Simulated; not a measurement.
# Site preference of Sn in place of Ge in Ge(110) slab, H on the bottom face, stepped (75 atoms), part 2 of 2

Aim: make Sn in place of Ge at several sites of Ge(110) slab, H on the bottom face, stepped (75 atoms), relax each, and compare their energies.

Kohn-Sham DFT, r2SCAN, PAW (set soft_1), plane waves.

The cell: 45 Ge and 30 H. The main run has no spin polarisation. Only the Γ point is sampled, in a cell whose shortest periodic width is 17 Å. 60 of the 75 atoms are held fixed where they were built.

So far. Step 2 (Single point at the start): The r.m.s. force at the start is 0.42 eV/Å. Step 3 (Relaxation): The relaxation converged after 11 steps, 8.02 eV below its start, with a largest force component of 0.019 eV/Å on the free atoms.

**5. Sn on a site of Ge, site Ge3**

The site has 2 bonded neighbours (Ge2) at 2.55 Å on average, by cutoffs that count no bonds between two metal atoms or like ions, in the slab. The change is made in the relaxed cell and the free atoms are relaxed again.

Input file input.yaml:

```yaml
crystal:
  lattice:
    - [20.00405, 0.0, 0.0]
    - [0.0, 16.974, 0.0]
    - [0.0, 0.0, 13.24964]
  atoms:
    - { symbol: Ge, position: [0.8989, 0.16697, 0.46977] }
    - { symbol: Ge, position: [0.99955, 0.08401, 0.4728] }
    - { symbol: Sn, position: [0.96608, 0.96101, 0.58123] }
    - { symbol: Ge, position: [0.10122, 0.16791, 0.47371] }
    - { symbol: Ge, position: [0.20073, 0.08437, 0.47342] }
    - { symbol: Ge, position: [0.19924, 0.01835, 0.64437] }
    [... atom lines 7 to 75 left out ...]
kpoints:
  mp_grid: { grid: [1, 1, 1] }
hamiltonian:
  xc: r2scan
  pseudopotentials: { kind: paw, paw: { folder: soft_1 } }
scf:
  occupations: { method: gaussian, width: 0.05 }
output:
  forces: true
  eigenvalues: true
relax:
  f_tol: 0.05
  max_steps: 90
  constraints:
    - { sites: [0, 1, 3, 4, 7, 8, 10, 11, 14, 15, 18, 19, 21, 22, 23, 24, 27, 28, 31, 32, 33, 34, 35, 36, 39, 40, 41, 42, 43, 44, 45, 46, 47, 48, 49, 50, 51, 52, 53, 54, 55, 56, 57, 58, 59, 60, 61, 62, 63, 64, 65, 66, 67, 68, 69, 70, 71, 72, 73, 74], fix: xyz }
```

Started as:

```
dft run input.yaml --threads 16 --pin off --max-ram 31232MiB --backend cpu --events-out ev --progress --plain --runs-dir out
```

Numbers of over 12 decimals in the logs are rounded to 6 here.

Output:

```text
[...]
Crystal: 75 atoms, lattice volume = 4498.899 Å³
Basis set: ecut = 500 eV, 114193 PW (Γ), exchange–correlation on 600×500×400 points (64 copies of the dense FFT grid, shifted against one another)
Bands: 405, of which v1, the nominal top of the filled ones, is band 330 counted from 1 (329 counted from 0)
Symmetry: 1 space group operations
[...]
k-points: 1
[...]
SCF iter   1: F=—  HF=-195806.684724 eV  |F-HF|=—  |Δ(HF+E_count)|=         —  Δρ=2.77e-2  dr2=3.74e1  dr2_τ=2.93e-1  ethr=3.10e-3  ⟨swp⟩=6.0  Hψ=1514  notcnv=0  defer=41
[...]
SCF iter  10: F=-195799.995057 eV  HF=-195799.995065 eV  |F-HF|=7.85e-6  |Δ(HF+E_count)|=   7.74e-6  Δρ=1.44e-5  dr2=2.11e-5  dr2_τ=1.44e-7  ethr=9.47e-9  ⟨swp⟩=16.0  Hψ=2709  notcnv=0
SCF 1 converged in 10 iterations: F = -195799.995057 eV  dr2 = 2.11e-5
[...]
relax step   1: F+E_penalty+E_count = -195799.99505726 eV  Δ(F+E_penalty+E_count) = +0.000e0 eV  max|allowed force component| = 1.735e0 eV/Å  Δτ_max = 0.0000 Å  (10 SCF iters, dr2 threshold 6.25e-5 eV, accepted)
[...]
relax step   2: F+E_penalty+E_count = -195800.21527255 eV  Δ(F+E_penalty+E_count) = -2.202e-1 eV  max|allowed force component| = 1.521e-1 eV/Å  Δτ_max = 0.1988 Å  (7 SCF iters, dr2 threshold 1.00e-4 eV, accepted)
[...]
relax step   3: F+E_penalty+E_count = -195800.22849330 eV  Δ(F+E_penalty+E_count) = -1.322e-2 eV  max|allowed force component| = 6.206e-2 eV/Å  Δτ_max = 0.1192 Å  (10 SCF iters, accepted)
[...]
relax step   4: F+E_penalty+E_count = -195800.23037816 eV  Δ(F+E_penalty+E_count) = -1.885e-3 eV  max|allowed force component| = 3.272e-2 eV/Å  Δτ_max = 0.0190 Å  (8 SCF iters, accepted)
[...]
SCF iter   2: F=-195800.230378 eV  HF=-195800.230378 eV  |F-HF|=2.27e-8  |Δ(HF+E_count)|=   6.34e-9  Δρ=3.36e-7  dr2=2.40e-8  dr2_τ=9.22e-11  ethr=3.45e-12  ⟨swp⟩=5.0  Hψ=1314  notcnv=0
SCF 5 converged in 2 iterations: F = -195800.230378 eV  dr2 = 2.40e-8
SCF converged after 2 iterations
Free energy (F): -195800.230378 eV
[...]
Internal energy: -195800.197651 eV  (E = F + TS)
E sigma→0 (E₀):  -195800.214014 eV
Entropy (-TS):   -0.032728 eV (-0.436 meV/atom)
Fermi energy:    -1.914624 eV
[...]
--- Forces (eV/Å), atoms counted from 1 ---
  atom   1  Ge     1.12685606     0.26342464     0.64016137
  atom   2  Ge     0.02390302    -0.43665416     0.27058866
  atom   3  Sn     0.00239830    -0.02443381     0.00279102
  atom   4  Ge    -0.11895378     0.02618506    -0.31217682
  atom   5  Ge    -0.10745385     0.07303630     0.41879531
  atom   6  Ge    -0.00325490     0.00751462    -0.00179651
  atom   7  Ge    -0.00464490     0.00143728     0.00862242
  atom   8  Ge     1.04245430     0.54858449     0.43918029
  atom   9  Ge    -0.53051745    -0.83164979     0.19142159
  atom  10  Ge     0.00384301     0.00046144    -0.00652343
  atom  11  Ge    -0.17110389    -0.00468287     0.36828734
  atom  12  Ge     0.47102033    -0.99904539    -0.03392115
  atom  13  Ge    -0.00067062    -0.00327850    -0.01320598
  atom  14  Ge     0.00488516     0.00175073     0.00161162
[...]
atom  74  H     -0.01305650    -0.01518156    -0.26751564
  atom  75  H      0.09295076    -0.10743764    -0.20909104
  max |Σ_I F_I| component: 5.56e-6 eV/Å
--- Band table (eV) ---
[...]
--- Relaxed structure (4 steps of the walk, 4 accepted, 0 SCFs on fresh bases) ---
  F+E_penalty+E_count = -195800.23037816 eV   max|allowed force component| = 3.272e-2 eV/Å
  atoms:
    - { symbol: Ge, position: [0.898900, 0.16697, 0.469770] }
    - { symbol: Ge, position: [0.99955, 0.08401, 0.4728] }
    - { symbol: Sn, position: [0.954910, 0.958377, 0.593354] }
    - { symbol: Ge, position: [0.10122, 0.16791, 0.47371] }
[...]
- { symbol: H, position: [0.798850, 0.69953, 0.374180] }
```

Elapsed: 2.9 min, on 16 threads of Arm Neoverse V2, shared host; peak memory 12 GiB.

The relaxation converged after 4 steps, 0.235 eV below its start, with a largest force component of 0.033 eV/Å on the free atoms.

A closer look about the Sn atom, after relaxation: 10 atoms, nearest first, numbered in the order of the input, with positions taken from that point.

```csv
atom,x,y,z,distance (Å),bonds,Fx,Fy,Fz (eV/Å)
Sn3,0.00,0.00,0.00,0.00,3,0.00,-0.02,0.00
Ge31,2.71,-0.22,-0.04,2.72,3,-0.03,0.01,0.01
Ge2,0.89,2.13,-1.60,2.81,4,0.02,-0.44,0.27
Ge19,-1.10,-2.13,-1.65,2.91,4,0.76,0.14,0.87
H47,0.91,1.25,-2.84,3.23,1,0.08,0.04,-0.61
H56,-1.11,-1.22,-2.86,3.30,1,-0.15,0.23,-0.64
Ge28,2.88,-2.14,-1.60,3.93,4,0.55,0.28,0.26
Ge20,0.94,-3.52,-1.60,3.98,4,-0.78,-1.34,-0.33
Ge1,-1.12,3.54,-1.64,4.06,3,1.13,0.26,0.64
Ge33,-3.08,2.10,-1.64,4.08,3,-0.27,1.11,1.32
```

The column of bonds counts only the pairs Ge-Ge within 2.83 Å, Ge-H within 1.89 Å, Ge-Sn within 3.33 Å; other neighbours, such as metal atoms beside each other in a compound, aren't counted, and periodic images can show an atom twice.

Atoms held fixed keep their forces.

The largest move is 0.28 Å, by Sn3.

**6. Sn on a site of Ge, site Ge31**

The site has 3 bonded neighbours (Ge3) at 2.52 Å on average, in the slab. 

Input and log are left out; they have the form of those shown for this kind of step.

Run time: 4.6 min. Hardware: 16 threads of Arm Neoverse V2, shared host; peak memory 12 GiB.

The relaxation converged after 7 steps, 0.450 eV below its start, with a largest force component of 0.021 eV/Å on the free atoms.

**7. Sn on a site of Ge, site Ge6**

The site has 3 bonded neighbours (Ge3) at 2.59 Å on average, in the slab. 

Input and log are left out; they have the form of those shown for this kind of step.

The job ended after 4.6 min (16 threads of Arm Neoverse V2, shared host; peak memory 12 GiB; 69 min of CPU time).

The relaxation converged after 7 steps, 0.339 eV below its start, with a largest force component of 0.016 eV/Å on the free atoms.

**8. Sn on a site of Ge, site Ge21**

The site has 2 bonded neighbours (Ge2) at 2.57 Å on average, in the slab. 

Input and log are left out; they have the form of those shown for this kind of step.

It took 3 min on 16 threads of Arm Neoverse V2, shared host; peak memory 12 GiB.

The relaxation converged after 4 steps, 0.228 eV below its start, with a largest force component of 0.028 eV/Å on the free atoms.

**9. Sn on a site of Ge, site Ge10**

The site has 2 bonded neighbours (Ge2) at 2.54 Å on average, in the slab. 

input.yaml, the sections that differ from step 5:

```yaml
crystal:
  lattice:
    - [20.00405, 0.0, 0.0]
    - [0.0, 16.974, 0.0]
    - [0.0, 0.0, 13.24964]
  atoms:
    [... atom lines 1 to 6 left out ...]
    - { symbol: Ge, position: [0.09348, 0.28215, 0.58666] }
    - { symbol: Ge, position: [0.89997, 0.50151, 0.47147] }
    - { symbol: Ge, position: [0.00107, 0.41862, 0.47121] }
    - { symbol: Sn, position: [0.97078, 0.29858, 0.58636] }
    - { symbol: Ge, position: [0.30002, 0.16706, 0.47066] }
    - { symbol: Ge, position: [0.39909, 0.08491, 0.47188] }
    - { symbol: Ge, position: [0.4326, 0.96296, 0.5827] }
    [... atom lines 14 to 75 left out ...]
# kpoints, hamiltonian, scf, output, relax: as in step 5
```

Output:

```text
[...]
Crystal: 75 atoms, lattice volume = 4498.899 Å³
Basis set: ecut = 500 eV, 114193 PW (Γ), exchange–correlation on 600×500×400 points (64 copies of the dense FFT grid, shifted against one another)
Bands: 405, of which v1, the nominal top of the filled ones, is band 330 counted from 1 (329 counted from 0)
Symmetry: 1 space group operations
[...]
k-points: 1
[...]
SCF iter   1: F=—  HF=-195806.647184 eV  |F-HF|=—  |Δ(HF+E_count)|=         —  Δρ=2.77e-2  dr2=3.76e1  dr2_τ=2.92e-1  ethr=3.10e-3  ⟨swp⟩=6.0  Hψ=1513  notcnv=0  defer=39
[...]
SCF iter   9: F=—  HF=-195799.988168 eV  |F-HF|=—  |Δ(HF+E_count)|=   5.75e-6  Δρ=3.05e-5  dr2=1.83e-4  dr2_τ=6.04e-7  ethr=9.42e-8  ⟨swp⟩=3.0  Hψ=760  notcnv=0  defer=63
SCF iter  10: F=-195799.988161 eV  HF=-195799.988165 eV  |F-HF|=3.82e-6  |Δ(HF+E_count)|=   3.79e-6  Δρ=9.54e-6  dr2=1.00e-5  dr2_τ=9.17e-8  ethr=9.47e-9  ⟨swp⟩=17.0  Hψ=2503  notcnv=0
SCF 1 converged in 10 iterations: F = -195799.988161 eV  dr2 = 1.00e-5
[...]
relax step   1: F+E_penalty+E_count = -195799.98816072 eV  Δ(F+E_penalty+E_count) = +0.000e0 eV  max|allowed force component| = 1.788e0 eV/Å  Δτ_max = 0.0000 Å  (10 SCF iters, dr2 threshold 6.25e-5 eV, accepted)
[...]
relax step   2: F+E_penalty+E_count = -195800.22596025 eV  Δ(F+E_penalty+E_count) = -2.378e-1 eV  max|allowed force component| = 2.201e-1 eV/Å  Δτ_max = 0.1995 Å  (6 SCF iters, dr2 threshold 1.00e-4 eV, accepted)
[...]
relax step   3: F+E_penalty+E_count = -195800.23943687 eV  Δ(F+E_penalty+E_count) = -1.348e-2 eV  max|allowed force component| = 8.072e-2 eV/Å  Δτ_max = 0.1156 Å  (8 SCF iters, dr2 threshold 3.03e-6 eV, accepted)
relax step   4: F+E_penalty+E_count = -195800.24282256 eV  Δ(F+E_penalty+E_count) = -3.386e-3 eV  max|allowed force component| = 5.907e-2 eV/Å  Δτ_max = 0.0365 Å  (8 SCF iters, accepted)
[...]
relax step   5: F+E_penalty+E_count = -195800.24462382 eV  Δ(F+E_penalty+E_count) = -1.801e-3 eV  max|allowed force component| = 2.506e-2 eV/Å  Δτ_max = 0.0525 Å  (9 SCF iters, accepted)
[...]
SCF iter   2: F=-195800.244624 eV  HF=-195800.244624 eV  |F-HF|=7.04e-9  |Δ(HF+E_count)|=   4.89e-9  Δρ=2.20e-7  dr2=6.06e-9  dr2_τ=3.80e-11  ethr=2.54e-12  ⟨swp⟩=5.0  Hψ=1095  notcnv=0
SCF 6 converged in 2 iterations: F = -195800.244624 eV  dr2 = 6.06e-9
SCF converged after 2 iterations
Free energy (F): -195800.244624 eV
[...]
Internal energy: -195800.213379 eV  (E = F + TS)
E sigma→0 (E₀):  -195800.229001 eV
Entropy (-TS):   -0.031245 eV (-0.417 meV/atom)
Fermi energy:    -1.911177 eV
[...]
Σ components = -195800.244624   (vs F -195800.244624, Δ=0.00e0)
--- Forces (eV/Å), atoms counted from 1 ---
  atom   1  Ge     0.91073135     0.21124952     0.89042186
  atom   2  Ge    -0.07673237    -0.59869355     0.12083021
  atom   3  Ge    -0.00344924    -0.00212304    -0.00996426
  atom   4  Ge    -0.12673957     0.17291192    -0.15818177
[...]
atom  75  H      0.14865814    -0.08962141    -0.19811047
  max |Σ_I F_I| component: 2.23e-5 eV/Å
--- Band table (eV) ---
[...]
--- Relaxed structure (5 steps of the walk, 5 accepted, 0 SCFs on fresh bases) ---
  F+E_penalty+E_count = -195800.24462382 eV   max|allowed force component| = 2.506e-2 eV/Å
  atoms:
    - { symbol: Ge, position: [0.898900, 0.16697, 0.469770] }
    - { symbol: Ge, position: [0.99955, 0.08401, 0.4728] }
    - { symbol: Ge, position: [0.966610, 0.960578, 0.580914] }
    - { symbol: Ge, position: [0.10122, 0.16791, 0.47371] }
[...]
- { symbol: H, position: [0.798850, 0.69953, 0.374180] }
```

The job ended after 3.5 min (16 threads; peak memory 12 GiB; 53 min of CPU time).

The relaxation converged after 5 steps, 0.256 eV below its start, with a largest force component of 0.025 eV/Å on the free atoms.

A closer look about the Sn atom, after relaxation: 10 atoms, nearest first, numbered in the order of the input, with positions taken from that point.

```csv
atom,x,y,z,distance (Å),bonds,Fx,Fy,Fz (eV/Å)
Sn10,0.00,0.00,0.00,0.00,3,0.01,0.01,-0.01
Ge7,2.71,-0.22,-0.06,2.72,3,0.00,0.00,-0.01
Ge9,0.93,2.13,-1.65,2.85,4,-0.46,-0.81,0.19
Ge1,-1.12,-2.15,-1.67,2.94,4,0.91,0.21,0.89
H51,0.89,1.20,-2.87,3.24,1,0.10,0.11,-0.52
H46,-1.11,-1.25,-2.89,3.33,1,-0.17,0.25,-0.65
Ge4,2.93,-2.13,-1.62,3.97,4,-0.13,0.17,-0.16
Ge2,0.90,-3.55,-1.63,4.01,4,-0.08,-0.60,0.12
Ge8,-1.09,3.53,-1.65,4.05,3,1.06,0.59,0.37
Ge41,-3.09,2.10,-1.66,4.09,3,-0.12,0.63,0.87
```

The column of bonds counts only the pairs Ge-Ge within 2.83 Å, Ge-H within 1.89 Å, Ge-Sn within 3.33 Å; other neighbours, such as metal atoms beside each other in a compound, aren't counted, and periodic images can show an atom twice.

Atoms held fixed keep their forces.

The largest move is 0.36 Å, by Sn10.

**10. The sites compared**

All these cells hold the same atoms, so their energies can be compared with no chemical potential.

```csv
site,neighbours,mean distance (Å),atoms within 6 Å,energy over the best site (eV),before relaxation (eV),gain on relaxing (eV)
Ge21,Ge2,2.57,23,0.00,0.00,0.23
Ge10,Ge2,2.54,22,0.00,0.03,0.26
Ge3,Ge2,2.55,22,0.02,0.02,0.24
Ge6,Ge3,2.59,23,0.20,0.31,0.34
Ge31,Ge3,2.52,25,0.22,0.44,0.45
```

Neighbours are those of the relaxed host within 2.83 Å (Ge-Ge), 1.89 Å (Ge-H); other pairs aren't counted.

**11. What came out**

The cheapest site is Ge21 (2 neighbours, Ge2); the dearest, Ge31 (3 neighbours, Ge3), costs 0.22 eV more. Ge10 and Ge3 lie within 0.02 eV of the cheapest, a tie at this tolerance. By coordination the energies over the best site are 0.00 to 0.02 eV with 2 neighbours and 0.20 to 0.22 eV with 3 neighbours. Relaxation gains 0.23 to 0.45 eV and leaves the best site the same.

Caveats: Defects are neutral and interact with their images. Held atoms near a site can't respond, which biases energies and gains. Only 5 of the 45 Ge sites were tried; unless symmetry makes the others alike to these, a cheaper one may exist. 60 atoms were held in place, and force statistics include the forces on them.

The DFT runs together took 26 min of wall time.

[Logs are printed without paths, hosts, clocks, repeated set-up lines and the standing remarks that a program may print on its own settings, such as how far it seeks lower states.]

[Hosts, paths, dates, database ids (printed as entryN), source tags and the programs' standing remarks are cut or masked in the printed files.]
